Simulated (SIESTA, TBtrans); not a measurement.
## 7 layers of LiF(001) between Fe(100) leads (relaxed at zero bias, lead layers held): electron transport

A study of how the conductance of 7 layers of LiF(001) between Fe(100) leads (relaxed at zero bias, lead layers held) changes with the level of theory. The current runs along the third cell vector; the first and last atoms are layers of the leads.

Calculated with SIESTA 5.4.2 and TBtrans 5.4.2; PBE, numerical atomic orbitals (DZP), PseudoDojo norm-conserving files converted to PSML; other levels are named step by step, in the first sound run; inputs show where later runs differ.

**1. The starting structure**

The cell holds 31 atoms: 17 Fe, 7 F and 7 Li. Its edges and angles: a = 2.830 Å, b = 2.830 Å, c = 39.220 Å, α = 90.0°, β = 90.0°, γ = 90.0°. Regions: left electrode layer, 6 atoms (6 Fe); scattering region, 19 atoms (5 Fe, 7 F and 7 Li); right electrode layer, 6 atoms (6 Fe). The structure's axis is c.

**2. Relaxing the channel**

The cell was put together by a script, and a conductance hangs on how the channel binds, so the channel relaxes first, in a cell of fixed length. The input lists the atoms that are held; the electrode layers are among them, since they must match the electrode run.

The input, RELAX.fdf:

```
SystemLabel RELAX
NumberOfAtoms 31
NumberOfSpecies 3
%block ChemicalSpeciesLabel
  1 26 Fe
  2 9 F
  3 3 Li
%endblock ChemicalSpeciesLabel
LatticeConstant 1.0 Ang
%block LatticeVectors
  2.830000 0.000000 0.000000
  0.000000 2.830000 0.000000
  0.000000 0.000000 39.220000
%endblock LatticeVectors
AtomicCoordinatesFormat Ang
%block AtomicCoordinatesAndAtomicSpecies
  0.000000 0.000000 0.707500 1
  1.415000 1.415000 2.122500 1
  0.000000 0.000000 3.537500 1
  1.415000 1.415000 4.952500 1
  0.000000 0.000000 6.367500 1
  1.415000 1.415000 7.782500 1
  0.000000 0.000000 9.197500 1
  1.415000 1.415000 10.612500 1
  1.415000 1.415000 12.812500 2
  0.000000 0.000000 12.812500 3
  0.000000 0.000000 14.842500 2
  1.415000 1.415000 14.842500 3
  1.415000 1.415000 16.872500 2
  0.000000 0.000000 16.872500 3
  0.000000 0.000000 18.902500 2
  1.415000 1.415000 18.902500 3
  1.415000 1.415000 20.932500 2
  0.000000 0.000000 20.932500 3
  0.000000 0.000000 22.962500 2
  1.415000 1.415000 22.962500 3
  1.415000 1.415000 24.992500 2
  0.000000 0.000000 24.992500 3
  1.415000 1.415000 27.192500 1
  0.000000 0.000000 28.607500 1
  1.415000 1.415000 30.022500 1
  0.000000 0.000000 31.437500 1
  1.415000 1.415000 32.852500 1
  0.000000 0.000000 34.267500 1
  1.415000 1.415000 35.682500 1
  0.000000 0.000000 37.097500 1
  1.415000 1.415000 38.512500 1
%endblock AtomicCoordinatesAndAtomicSpecies
%block DM.InitSpin
  1 2.50
  2 2.50
  3 2.50
  4 2.50
  5 2.50
  6 2.50
  7 2.50
  8 2.50
  23 2.50
  24 2.50
  25 2.50
  26 2.50
  27 2.50
  28 2.50
  29 2.50
  30 2.50
  31 2.50
%endblock DM.InitSpin
XC.Functional GGA
XC.Authors PBE
PAO.BasisSize DZP
PAO.EnergyShift 0.01 Ry
PAO.SplitNorm 0.15
Mesh.Cutoff 200 Ry
ElectronicTemperature 1200 K
Spin polarized
MaxSCFIterations 100
SCF.MustConverge false
SCF.DM.Tolerance 0.001
SCF.H.Tolerance 0.01 eV
SCF.Mixer.Method Pulay
SCF.Mixer.Weight 0.1
SCF.Mixer.History 8
WriteMullikenPop 1
PAO.Polarization.NonPerturbative true
%block kgrid.MonkhorstPack
  4 0 0 0.0
  0 4 0 0.0
  0 0 1 0.0
%endblock kgrid.MonkhorstPack
Diag.ParallelOverK true
MD.TypeOfRun Broyden
MD.Steps 14
MD.MaxForceTol 0.1 eV/Ang
MD.MaxDispl 0.15 Ang
Geometry.Must.Converge false
WriteForces true
WriteMDXmol true
%block Geometry.Constraints
  atom [1 -- 6]
  atom [26 -- 31]
%endblock Geometry.Constraints
```

Command:

```bash
> OMP_NUM_THREADS=1 mpirun -n 4 siesta RELAX.fdf > relax.out
```

Output:

```text
[set-up: chosen lines alone; mixer, timer, moment and ruler lines and repeats of a warning are left out throughout]
                           *  WELCOME TO SIESTA  *
reinit: Reading from file RELAX.fdf
reinit: System Label: RELAX
Semicore shell(s) with  8 electrons included in the valence for Fe
Semicore shell(s) with  2 electrons included in the valence for Li
%block PAO.Basis                 # Define Basis set
# WARNING: This information might be incomplete!
Fe                    5                    # Species label, number of l-shells
 n=3   0   1                         # n, l, Nzeta
   2.379
   1.000
 n=4   0   2                         # n, l, Nzeta
   6.575      4.796
   1.000      1.000
 n=3   1   1                         # n, l, Nzeta
   2.635
   1.000
 n=4   1   1                         # n, l, Nzeta
   6.575
   1.000
 n=3   2   2                         # n, l, Nzeta
   4.098      2.575
   1.000      1.000
F                     3                    # Species label, number of l-shells
 n=2   0   2                         # n, l, Nzeta
   3.215      2.050
   1.000      1.000
 n=2   1   2                         # n, l, Nzeta
   3.929      2.489
   1.000      1.000
 n=3   2   1                         # n, l, Nzeta
   3.929
   1.000
Li                    3                    # Species label, number of l-shells
 n=1   0   1                         # n, l, Nzeta
   2.447
   1.000
 n=2   0   2                         # n, l, Nzeta
   8.986      6.783
   1.000      1.000
 n=2   1   1                         # n, l, Nzeta
   8.986
   1.000
%endblock PAO.Basis
siesta: System type = bulk
initatomlists: Number of atoms, orbitals, and projectors:     31   456   453
redata: Spin configuration                          = collinear
redata: Mesh Cutoff                                 =   200.0000 Ry
redata: Max. number of SCF Iter                     =      100
Total number of electrons:   342.000000
siesta: k-grid: Number of k-points = 11
  [ 1 -- 6 ]
  [ 26 -- 31 ]
                        Begin Broyden opt. move =      0
Attempting to read DM from file... Failed...
InitMesh: MESH = 30 x 30 x 360 = 324000
InitMesh: Mesh cutoff (required, used) =   200.000   232.858 Ry
[...]
iscf     Eharris(eV)        E_KS(eV)     FreeEng(eV)     dDmax    Ef(eV) dHmax(eV)
   scf:    1   -63138.371945   -63771.517943   -63772.355383  0.508789 -2.347409138.206009
   scf:    2   282140.499890    48337.878355    48337.442807  1.605269 -5.245206**********
   scf:    3   -24052.953384   -60683.035553   -60683.953281  1.698837 -3.234659627.999277
   scf:    4   -63943.780783   -63955.314165   -63956.043170  0.582391 -3.318537 62.115085
   scf:    5   -63961.599676   -64011.086798   -64011.777751  0.174553 -3.379418 35.015677
   scf:    6   -63728.094199   -63940.393528   -63941.122406  0.315864 -3.970502107.878916
   scf:    7   -63983.853547   -64019.034037   -64019.769902  0.111742 -4.021058 40.939436
   scf:    8   -64038.629866   -64045.846826   -64046.549849  0.236974 -4.363793  8.738816
   scf:    9   -64046.953262   -64048.366215   -64049.062770  0.032141 -4.470242  8.354249
   scf:   10   -64034.479111   -64045.288939   -64045.980154  0.053420 -4.514667 16.416328
   scf:   11   -64050.214316   -64050.526517   -64051.192051  0.058679 -4.753278  4.088629
   scf:   12   -64029.620243   -64043.760946   -64044.447084  0.087581 -4.826560 19.663051
[... 161 or more further cycles, with the geometry moves between them ...]
   scf:   18   -64051.184336   -64051.181558   -64051.835896  0.002863 -5.410671  0.257067
   scf:   19   -64051.182127   -64051.182658   -64051.836775  0.001123 -5.410049  0.096605
   scf:   20   -64051.178599   -64051.181657   -64051.835822  0.000722 -5.410923  0.269467
   scf:   21   -64051.181834   -64051.182677   -64051.836672  0.000613 -5.410701  0.154698
   scf:   22   -64051.182657   -64051.182818   -64051.836978  0.000267 -5.409521  0.042473
   scf:   23   -64051.182675   -64051.182807   -64051.836958  0.000193 -5.410252  0.065969
   scf:   24   -64051.182803   -64051.182846   -64051.837008  0.000199 -5.409862  0.039038
   scf:   25   -64051.182766   -64051.182828   -64051.836966  0.000112 -5.409726  0.071553
   scf:   26   -64051.182787   -64051.182862   -64051.836930  0.000373 -5.410266  0.087957
   scf:   27   -64051.182804   -64051.182870   -64051.837016  0.000237 -5.410194  0.031031
   scf:   28   -64051.182855   -64051.182866   -64051.837030  0.000087 -5.410706  0.015210
   scf:   29   -64051.182859   -64051.182864   -64051.837033  0.000048 -5.410833  0.005059
SCF Convergence by DM+H criterion
max |DM_out - DM_in|         :     0.0000477692
max |H_out - H_in|      (eV) :     0.0050590447
SCF cycle converged after 29 iterations
[...]
siesta: E_KS(eV) =           -64051.1829
[...]
Max    0.092137    constrained
[...]
outcoor: Relaxed atomic coordinates (Ang):
[...]
siesta: Final energy (eV):
siesta:  Band Struct. =  -11803.261918
siesta:       Kinetic =   30795.327409
siesta:       Hartree =  151644.429862
siesta:         Edftu =       0.000000
siesta:       Eso     =       0.000000
siesta:    Ext. field =       0.000000
siesta:         Exch. =   -9100.680442
siesta:         Corr. =    -522.028774
siesta:     Bulk bias =       0.000000
siesta:   Exch.-corr. =   -9622.709215
siesta:  Ion-electron = -336008.317138
siesta:       Ion-ion =   99140.086218
siesta:       Ekinion =       0.000000
siesta: D3 dispersion =       0.000000
siesta:         Total =  -64051.182864
siesta:         Fermi =      -5.410833
siesta: Atomic forces (eV/Ang):
siesta:      1    0.000000   -0.000000   -0.029139
siesta:      2    0.000000    0.000000    0.041891
siesta:      3   -0.000000   -0.000000   -0.005360
siesta:      4   -0.000000   -0.000000    0.027201
siesta:      5   -0.000000   -0.000000   -0.209120
siesta:      6   -0.000000   -0.000000   -0.189522
siesta:      7    0.000000    0.000000    0.017458
siesta:      8   -0.000000   -0.000000   -0.068204
siesta:      9    0.000000   -0.000000   -0.008075
siesta:     10   -0.000000    0.000000   -0.004740
siesta:     11   -0.000000   -0.000000    0.015621
siesta:     12   -0.000000    0.000000    0.055965
siesta:     13    0.000000   -0.000000    0.004989
siesta:     14   -0.000000   -0.000000   -0.001521
siesta:     15    0.000000    0.000000   -0.000341
siesta:     16   -0.000000   -0.000000    0.000416
siesta:     17    0.000000   -0.000000   -0.005515
siesta:     18    0.000000    0.000000    0.002055
siesta:     19   -0.000000   -0.000000   -0.016403
siesta:     20   -0.000000   -0.000000   -0.055426
siesta:     21   -0.000000   -0.000000    0.012162
siesta:     22   -0.000000   -0.000000    0.004512
siesta:     23    0.000000    0.000000    0.092137
siesta:     24    0.000000    0.000000   -0.001684
siesta:     25   -0.000000    0.000000    0.047372
siesta:     26   -0.000000   -0.000000    0.250333
siesta:     27    0.000000   -0.000000    0.012636
siesta:     28   -0.000000    0.000000    0.019145
siesta:     29    0.000000   -0.000000   -0.041260
siesta:     30   -0.000000    0.000000    0.028991
siesta:     31   -0.000000   -0.000000   -0.002306
siesta: ----------------------------------------
siesta:    Tot    0.000000    0.000000   -0.005732
[...]
WARNING: BASIS_ENTHALPY and BASIS_HARRIS_ENTHALPY files are deprecated. They will be removed in future releases.
[...]
Mulliken Atomic Populations:
Atom #   charge [q] valence [e]      Sz [e]  Species
     1    -0.001029   16.001029    2.201474  Fe
     2     0.000572   15.999428    2.202019  Fe
     3    -0.001880   16.001880    2.190016  Fe
     4     0.001159   15.998841    2.188998  Fe
     5    -0.008316   16.008316    2.174211  Fe
     6     0.028092   15.971908    2.366759  Fe
     7    -0.181738   16.181738    2.293163  Fe
     8     0.336349   15.663651    2.990440  Fe
     9    -0.342377    7.342377    0.022739  F
    10     0.153675    2.846325   -0.046821  Li
    11    -0.398861    7.398861    0.000400  F
    12     0.420135    2.579865    0.005593  Li
    13    -0.400510    7.400510    0.000005  F
    14     0.394328    2.605672    0.001022  Li
    15    -0.399606    7.399606    0.000004  F
    16     0.399640    2.600360   -0.000114  Li
    17    -0.400519    7.400519    0.000005  F
    18     0.394335    2.605665    0.001025  Li
    19    -0.398867    7.398867    0.000402  F
    20     0.420072    2.579928    0.005644  Li
    21    -0.342427    7.342427    0.022835  F
    22     0.154131    2.845869   -0.046352  Li
    23     0.335315   15.664685    2.990758  Fe
    24    -0.179792   16.179792    2.300813  Fe
    25     0.028889   15.971111    2.366393  Fe
    26    -0.011740   16.011740    2.160455  Fe
    27     0.002262   15.997738    2.190217  Fe
    28    -0.001994   16.001994    2.190597  Fe
    29     0.000906   15.999094    2.203851  Fe
    30    -0.000891   16.000891    2.201491  Fe
    31     0.000687   15.999313    2.196282  Fe
-------------------------------------------
 Total     0.000000               39.374325
[...]
Job completed
Job completed
```

Elapsed: 11 min, on 4 MPI ranks of Arm Neoverse V2, shared host; peak memory 1.3 GiB.

The steps of the relaxation:

```csv
step,energy less that of the first step (eV)
1,0.0000
2,-0.0389
3,-0.0655
```

The atoms that moved most (Å):

```csv
atom,dx,dy,dz,length
Fe23,0.000,0.000,0.046,0.046
Fe8,0.000,0.000,-0.045,0.045
F21,0.000,0.000,-0.036,0.036
F9,0.000,0.000,0.035,0.035
Li22,0.000,0.000,0.018,0.018
Li10,0.000,0.000,-0.018,0.018
Fe24,0.000,0.000,-0.016,0.016
Fe7,0.000,0.000,0.016,0.016
```

The relaxed structure:

```cif
data_structure
_symmetry_space_group_name_H-M 'P 1'
_symmetry_Int_Tables_number 1
_cell_length_a 2.8300
_cell_length_b 2.8300
_cell_length_c 39.2200
_cell_angle_alpha 90.000
_cell_angle_beta 90.000
_cell_angle_gamma 90.000
_cell_volume 314.11
loop_
_atom_site_label
_atom_site_type_symbol
_atom_site_fract_x
_atom_site_fract_y
_atom_site_fract_z
_atom_site_occupancy
Fe1 Fe 0.00000 0.00000 0.01804 1
Fe2 Fe 0.50000 0.50000 0.05412 1
Fe3 Fe 0.00000 0.00000 0.09020 1
Fe4 Fe 0.50000 0.50000 0.12627 1
Fe5 Fe 0.00000 0.00000 0.16235 1
Fe6 Fe 0.50000 0.50000 0.19843 1
Fe7 Fe 0.00000 0.00000 0.23491 1
Fe8 Fe 0.50000 0.50000 0.26944 1
F9 F 0.50000 0.50000 0.32759 1
Li10 Li 0.00000 0.00000 0.32623 1
F11 F 0.00000 0.00000 0.37847 1
Li12 Li 0.50000 0.50000 0.37856 1
F13 F 0.50000 0.50000 0.43019 1
Li14 Li 0.00000 0.00000 0.43021 1
F15 F 0.00000 0.00000 0.48196 1
Li16 Li 0.50000 0.50000 0.48196 1
F17 F 0.50000 0.50000 0.53373 1
Li18 Li 0.00000 0.00000 0.53371 1
F19 F 0.00000 0.00000 0.58545 1
Li20 Li 0.50000 0.50000 0.58536 1
F21 F 0.50000 0.50000 0.63633 1
Li22 Li 0.00000 0.00000 0.63770 1
Fe23 Fe 0.50000 0.50000 0.69450 1
Fe24 Fe 0.00000 0.00000 0.72900 1
Fe25 Fe 0.50000 0.50000 0.76578 1
Fe26 Fe 0.00000 0.00000 0.80157 1
Fe27 Fe 0.50000 0.50000 0.83765 1
Fe28 Fe 0.00000 0.00000 0.87373 1
Fe29 Fe 0.50000 0.50000 0.90980 1
Fe30 Fe 0.00000 0.00000 0.94588 1
Fe31 Fe 0.50000 0.50000 0.98196 1
```

This step gave:

```yaml
free_energy: -64051.8370 eV
fermi_energy: -5.411 eV
orbitals: 456
largest_force_component_on_a_free_atom: 0.09214 eV/Å
geometry_steps: 4
```

Mulliken moment by element, in μB:

```csv
element,atoms,mean,spread (r.m.s.),least,largest
Fe,17,2.32,0.25,2.16,2.99
F,7,0.01,0.01,0.00,0.02
Li,7,-0.01,0.02,-0.05,0.01
```

The atoms farthest from the mean of their element:

```csv
atom,"x, y, z (Å)",Mulliken moment (μB)
Fe23,"1.42, 1.42, 27.24",2.99
Fe8,"1.42, 1.42, 10.57",2.99
Fe26,"0.00, 0.00, 31.44",2.16
Fe5,"0.00, 0.00, 6.37",2.17
Fe4,"1.42, 1.42, 4.95",2.19
Fe27,"1.42, 1.42, 32.85",2.19
Fe28,"0.00, 0.00, 34.27",2.19
Fe3,"0.00, 0.00, 3.54",2.19
```

The path lists 3 of the run's 4 geometries; the energy of the last one is missing from the table. From the first geometry to the last the energy changes by -0.0702 eV.

(Part 1 of 5 ends here.)

[Logs are printed without paths, hosts, clocks, repeated set-up lines and the standing remarks that a program may print on its own settings, such as how far it seeks lower states.]

[Hosts, paths, dates, database ids (printed as entryN), source tags and the programs' standing remarks are cut or masked in the printed files.]

[The hand estimate by Mott's formula is printed only where it lies within 25 % of the full integral.]
